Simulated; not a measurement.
# NaScSe2 (I-III-VI2 or I-V-VI2 ordering, started on the rocksalt lattice) (P4/nmm): G0W0 under other settings

Aim: change settings of a G0W0 run on NaScSe2 (I-III-VI2 or I-V-VI2 ordering, started on the rocksalt lattice) (P4/nmm) and see what moves.

Main program and level: unnamed code; G0W0 on PBE, plane waves, PAW.

The structure was built from a prototype and need not be the compound's stable phase.

## 1. Set-up

It takes space group P4/nmm (No. 129, tetragonal). The conventional cell has a = 4.013 Å, b = 4.013 Å, c = 11.700 Å, α = 90.00°, β = 90.00°, γ = 90.00°. Nearest to Na lie 6 Se at 2.87 to 3.30 Å. Se has 1 Sc at 2.46 Å and 5 Na at 2.87 to 3.08 Å nearest. Nearest to Se lie 5 Sc at 2.86 Å and 1 Na at 3.30 Å. Nearest to Sc lie 6 Se at 2.46 to 2.86 Å. It derives from Na1Sc1Se2. Farther neighbours and most contacts between anions are not listed.

The structure was relaxed with PBE. The runs that relaxed it are not among those shown. The default PAW set here is soft_2. Its files were made with PBE.

## 2. The base run: 4×4×2 mesh, 562 empty bands, screening to 120 eV

G0W0 replaces the xc potential by the self-energy, built once from these orbitals. Only a window of levels is corrected, while the sums run over the empty bands that the input names.

Input file input.yaml:

```yaml
crystal:
  lattice:
    - [4.0127046193, 0.0, 0.0]
    - [0.0, 4.0127046193, 0.0]
    - [0.0, 0.0, 11.6996061728]
  atoms:
    - { symbol: Na, position: [0.5, 0.0, 0.8880275922] }
    - { symbol: Se, position: [0.5, 0.0, 0.1513099222] }
    - { symbol: Na, position: [0.0, 0.5, 0.1119724078] }
    - { symbol: Se, position: [0.0, 0.5, 0.3944215244] }
    - { symbol: Sc, position: [0.5, 0.0, 0.3611485086] }
    - { symbol: Se, position: [0.5, 0.0, 0.6055784756] }
    - { symbol: Sc, position: [0.0, 0.5, 0.6388514914] }
    - { symbol: Se, position: [0.0, 0.5, 0.8486900778] }
kpoints:
  mp_grid: { grid: [4, 4, 2] }
hamiltonian:
  xc: pbe
scf:
  occupations: { method: fixed }
gw:
  n_empty_bands: 562
  ecut_chi: 120.0
  qp_bands: [v2, c2]
  qp_kpoints: band_edges
  screening: { model: contour_deformation }
```

The run is started by

```bash
$ dft run input.yaml --threads 4 --pin off --max-ram 17510MiB --backend cpu --events-out ev --progress --plain --runs-dir out
```

Numbers of over 12 decimals in the logs are rounded to 6 here.

Output:

```text
Engine: dft, aarch64-unknown-linux-gnu
Pseudopotentials: kind: paw
Pseudopotential: Na, paw, valence charge 9, recommended cutoff 420 eV (normal), Na.paw
Pseudopotential: Se, paw, valence charge 16, recommended cutoff 420 eV (normal), Se.paw
Pseudopotential: Sc, paw, valence charge 11, recommended cutoff 420 eV (normal), Sc.paw
Functional definition: PBE
  parameter kappa = 0.804
  parameter beta = 0.066725
  exchange = pbe_x(kappa = kappa, mu = beta*pi^2/3)
  correlation = pbe_c(beta = beta)
Crystal: 8 atoms, lattice volume = 188.385 Å³
Basis set: ecut = 420 eV, 3687 PW (Γ)
Bands: 63, of which v1, the nominal top of the filled ones, is band 52 counted from 1 (51 counted from 0)
Symmetry: 16 space group operations
Space group: P4/nmm (ITA 129), of the structure as read, at distance tolerance 5.7e-5 Å
k-points: 12 of 32
Non-local potential: Na, projectors of the file, l = 0: 3, l = 1: 2, l = 2: 1
Non-local potential: Se, projectors of the file, l = 0: 2, l = 1: 2, l = 2: 3, l = 3: 1
Non-local potential: Sc, projectors of the file, l = 0: 3, l = 1: 2, l = 2: 3, l = 3: 1
PAW form: soft (Blöchl's): semilocal exchange-correlation on the pseudo side does not see the compensation charge
PAW one-centre angular grid: Na, 110 points (default); XC on 64 Gauss nodes
PAW one-centre angular grid: Se, 590 points (default); XC on 64 Gauss nodes
PAW one-centre angular grid: Sc, 590 points (default); XC on 64 Gauss nodes
Initial density: superposition of atomic densities (neutral atoms: chi_scale 0, normalization atom), corrected by the library's trained network
Initial wavefunctions: pseudopotential atomic-orbital guess
Functional: x = pbe(κ = 0.804, μ = 0.219515), c = pbe(β = 0.066725)
SCF iter   1: F=—  HF=-29132.133500 eV  |F-HF|=—  |Δ(HF+E_count)|=         —  Δρ=2.62e-3  dr2=3.44e-2  ethr=1.77e-3  ⟨swp⟩=4.3  Hψ=2411  notcnv=0  defer=77
preconditioner: auto → Resta (q_TF=auto, 2.471 Å⁻¹)  ε∞=5.4  [insulator: Δε(μ)=0.307 eV  Ē_g=7.264 eV  n_scr=56 (ndim 8)  ℏωp=15.3 eV  f_vac=0.037  ε∞_Penn≈5.4]
SCF iter   2: F=—  HF=-29132.129335 eV  |F-HF|=—  |Δ(HF+E_count)|=   4.17e-3  Δρ=1.77e-3  dr2=6.39e-3  ethr=3.31e-5  ⟨swp⟩=2.1  Hψ=917  notcnv=0  defer=103
SCF iter   3: F=—  HF=-29132.128695 eV  |F-HF|=—  |Δ(HF+E_count)|=   6.40e-4  Δρ=8.87e-4  dr2=2.51e-3  ethr=6.15e-6  ⟨swp⟩=2.2  Hψ=884  notcnv=0  defer=106
SCF iter   4: F=—  HF=-29132.128555 eV  |F-HF|=—  |Δ(HF+E_count)|=   1.40e-4  Δρ=2.07e-4  dr2=8.09e-5  ethr=2.41e-6  ⟨swp⟩=2.0  Hψ=1323  notcnv=0  defer=107
SCF iter   5: F=—  HF=-29132.128577 eV  |F-HF|=—  |Δ(HF+E_count)|=   2.19e-5  Δρ=5.48e-5  dr2=5.57e-6  ethr=7.77e-8  ⟨swp⟩=2.0  Hψ=874  notcnv=0  defer=58
[...]
--- Per-component energies (eV) ---
  E_band       = -2297.631149
  E_kinetic    = 1242.379806
  E_local      = -14257.413647  (includes V_loc(G=0)·N_el)
  E_nonlocal   = -1993.573828
  E_hartree    = 6449.225675
  E_xc         = -708.474725
  E_vxc        = -757.804201  (∫ρ·V_xc dr)
  E_paw        = -10078.955120  (= ΣΔE_a)
  E_vpaw       = 570.336024  (= ΣTr[D̂ρ^β])
  E_aug_tail   = -0.002366  (compensation charges beyond the density's cutoff)
  E_ewald      = -9785.314374
  E_smearing   = -0.000000  (= −TS)
  E_closure    = -0.000000  (closes the sum)
  Σ components = -29132.128579   (vs F -29132.128579, Δ=0.00e0)
--- Band table (eV; the first three rows and the last of 12) ---
  k-point 0: bands = [... 48 lower, 6.4826, 6.4826, 6.7866, 6.7866, 6.9970, 7.4625, 8.3588, 8.5269, ... 7 higher]
  k-point 1: bands = [... 48 lower, 6.6300, 6.6300, 6.6393, 6.6393, 6.9975, 7.4618, 8.3589, 8.5269, ... 7 higher]
  k-point 2: bands = [... 48 lower, 5.7791, 6.3832, 6.5979, 6.7806, 8.0875, 8.2758, 8.8234, 8.8483, ... 7 higher]
  k-point 11: bands = [... 48 lower, 5.1801, 5.1801, 5.6606, 5.6606, 8.7201, 8.7201, 8.9082, 8.9082, ... 7 higher]
--- G₀W₀: contour deformation, 8 samples at zero and on the imaginary axis and 1 off it, 32 q-points, 562 empty bands' worth ---
  eigenvalues of the whole cell's RPA ε∞ on this k-mesh (on a slab, of 1 + 4πα/V) = 6.3272, 9.8199, 9.8199; static W/v taken at q = 0 is 0.106843
  gw.qp_kpoints: band_edges: 9 of 12 stored k-points solved, in 1 pass; an edge of the gap read off the rows below is read off those points alone
    valence top: of the k-points left out ik 6 came nearest to being solved in a further pass, in band 52 (counted from 1, as in the quasiparticle table): it holds the edge there only if its correction is more favourable than any solved in that band by at least 0.597 eV; those differ by 0.141 eV
    conduction bottom: of the k-points left out ik 6 came nearest to being solved in a further pass, in band 53 (counted from 1, as in the quasiparticle table): it holds the edge there only if its correction is more favourable than any solved in that band by at least 1.482 eV; those differ by 0.230 eV
    ik  band        ε_KS         Σx   Σc(E_QP)       V_xc       Z   E_QP_lin       E_QP  E_QP is
     0    51      6.7866   -16.9835     1.4219   -14.8876  0.6930     6.1765     6.1126  root
     0    52      6.7866   -16.9835     1.4219   -14.8876  0.6930     6.1765     6.1126  root
     0    53      6.9970    -7.8847    -5.3098   -13.9040  0.6948     7.6432     7.7065  root
     0    54      7.4625    -8.3173    -5.8510   -14.9818  0.6800     8.2206     8.2761  root
     1    51      6.6393   -16.7357     1.4839   -14.5708  0.6891     6.0205     5.9583  root
     1    52      6.6393   -16.7357     1.4839   -14.5708  0.6891     6.0205     5.9583  root
     1    53      6.9975    -7.8856    -5.3113   -13.9066  0.6948     7.6439     7.7072  root
     1    54      7.4618    -8.3151    -5.8484   -14.9765  0.6801     8.2193     8.2749  root
[...]
10    51      5.7163   -17.6067     2.1135   -14.6787  0.6947     4.9576     4.9017  root
    10    52      5.7163   -17.6067     2.1135   -14.6787  0.6947     4.9576     4.9017  root
    10    53      8.4436    -9.1503    -5.1069   -14.9799  0.6807     9.1061     9.1662  root
    10    54      8.4436    -9.1503    -5.1069   -14.9799  0.6807     9.1061     9.1662  root
[key lines of the parts left out:]
SCF converged after 7 iterations
Free energy (F): -29132.128579 eV
Fermi energy:    6.786617 eV
```

It took 15 min on 4 threads of Arm Neoverse V1, shared host; peak memory 3 GiB.

Numbers from this step:

- bands summed: 614
- RPA ε∞ on this mesh (eigenvalues): 6.327, 9.820, 9.820
- plane waves in the screening matrix: 553
- q-points in the mesh: 32
- G0W0 gap on the mesh: 1.594 eV
- k of the valence top: 0, 0, 0
- k of the conduction bottom: 0, 0, 0
- starting gap on the mesh: 0.2104 eV
- Z at the valence top: 0.6930
- Z at the conduction bottom: 0.6948
- least direct G0W0 gap on the computed points: 1.594 eV

The gap on the mesh goes from 0.21 eV to 1.59 eV, a correction of +1.38 eV. Between the two edge states, bare exchange in place of the xc potential would open the gap by 8.12 eV, and correlation takes back 6.73 eV.

## 3. Variant: low screening cutoff

Changes to input.yaml since step 2:

```diff
@@ -22,3 +22,3 @@
   n_empty_bands: 562
-  ecut_chi: 120.0
+  ecut_chi: 25
   qp_bands: [v2, c2]
```

Output:

```text
[...]
Crystal: 8 atoms, lattice volume = 188.385 Å³
Basis set: ecut = 420 eV, 3687 PW (Γ)
Bands: 63, of which v1, the nominal top of the filled ones, is band 52 counted from 1 (51 counted from 0)
[... 1 set-up line as in the run before ...]
[...]
k-points: 12 of 32
[...]
SCF iter   1: F=—  HF=-29132.133500 eV  |F-HF|=—  |Δ(HF+E_count)|=         —  Δρ=2.62e-3  dr2=3.44e-2  ethr=1.77e-3  ⟨swp⟩=4.3  Hψ=2411  notcnv=0  defer=77
[...]
SCF iter   7: F=-29132.128579 eV  HF=-29132.128579 eV  |F-HF|=2.63e-8  |Δ(HF+E_count)|=   4.38e-7  Δρ=5.69e-6  dr2=7.73e-8  ethr=9.62e-11  ⟨swp⟩=9.2  Hψ=2915  notcnv=0
SCF 1 converged in 7 iterations: F = -29132.128579 eV  dr2 = 7.73e-8
[...]
NSCF: frozen V_eff on 12 k-points
G₀W₀ screening: q 1/12
[... further progress lines ...]
SCF converged after 7 iterations
Free energy (F): -29132.128579 eV
[...]
Internal energy: -29132.128579 eV  (E = F + TS)
E sigma→0 (E₀):  -29132.128579 eV
Fermi energy:    6.786617 eV
[...]
--- Band table (eV; the first three rows and the last of 12) ---
  k-point 0: bands = [... 48 lower, 6.4826, 6.4826, 6.7866, 6.7866, 6.9970, 7.4625, 8.3588, 8.5269, ... 7 higher]
  k-point 1: bands = [... 48 lower, 6.6300, 6.6300, 6.6393, 6.6393, 6.9975, 7.4618, 8.3589, 8.5269, ... 7 higher]
  k-point 2: bands = [... 48 lower, 5.7791, 6.3832, 6.5979, 6.7806, 8.0875, 8.2758, 8.8234, 8.8483, ... 7 higher]
  k-point 11: bands = [... 48 lower, 5.1801, 5.1801, 5.6606, 5.6606, 8.7201, 8.7201, 8.9082, 8.9082, ... 7 higher]
[...]
0    51      6.7866   -16.9835     1.9816   -14.8876  0.7095     6.6704     6.6724  root
     0    52      6.7866   -16.9835     1.9816   -14.8876  0.7095     6.6704     6.6724  root
     0    53      6.9970    -7.8847    -4.9552   -13.9040  0.7070     8.0065     8.0611  root
     0    54      7.4625    -8.3173    -5.4411   -14.9818  0.6938     8.6440     8.6859  root
     1    51      6.6393   -16.7357     2.0185   -14.5708  0.7050     6.4889     6.4929  root
     1    52      6.6393   -16.7357     2.0185   -14.5708  0.7050     6.4889     6.4929  root
     1    53      6.9975    -7.8856    -4.9566   -13.9066  0.7070     8.0074     8.0619  root
     1    54      7.4618    -8.3151    -5.4388   -14.9765  0.6938     8.6425     8.6845  root
[...]
10    51      5.7163   -17.6067     2.6644   -14.6787  0.7067     5.4353     5.4527  root
    10    52      5.7163   -17.6067     2.6644   -14.6787  0.7067     5.4353     5.4527  root
    10    53      8.4436    -9.1503    -4.6696   -14.9799  0.6972     9.5552     9.6036  root
    10    54      8.4436    -9.1503    -4.6696   -14.9799  0.6972     9.5552     9.6036  root
```

Elapsed: 2.6 min, on 4 threads; peak memory 3 GiB.

Against the base:

| setting | base | variant |
| --- | --- | --- |
| screening cutoff (eV) | 120.0 | 25 |

```csv
quantity,variant,base
starting gap on the mesh,0.210,0.210
G0W0 gap on the mesh,1.389,1.594
least direct G0W0 gap on the computed points,1.389,1.594
Z at the valence top,0.709,0.693
Z at the conduction bottom,0.707,0.695
```

## 4. Outcome

```
base                 : 1.59 eV, 15 min
low screening cutoff : 1.39 eV, 2.6 min
```

**Reading.** Low screening cutoff: the gap moves by −0.21 eV and the time by a factor of 0.17; such settings are too crude to quote. All runs here use a coarse mesh and modest cutoffs; they test settings and are not final values. The 4×4×2 mesh is coarse for this cell (its supercell is 16 Å along the shortest edge). The RPA ε∞ on it, from the PBE start, is 6.33 and 9.82; such meshes misread the long-range screening, most where the gap is narrow. The many-body steps are scalar-relativistic: spin-orbit coupling is not in them.

[Paths, hosts, dates, memory and timing lines, banners, echoed tables and standing remarks are left out of the program output.]

[Logs are printed without paths, hosts, clocks, repeated set-up lines and the standing remarks that a program may print on its own settings, such as how far it seeks lower states.]

[Runs of the session that timed out or met a known fault of the program may be left out.]

[Cells called generated may have been cut or substituted from an entry of the Crystallography Open Database or the Materials Project.]

[Hosts, paths, dates, database ids (printed as entryN), source tags and the programs' standing remarks are cut or masked in the printed files.]
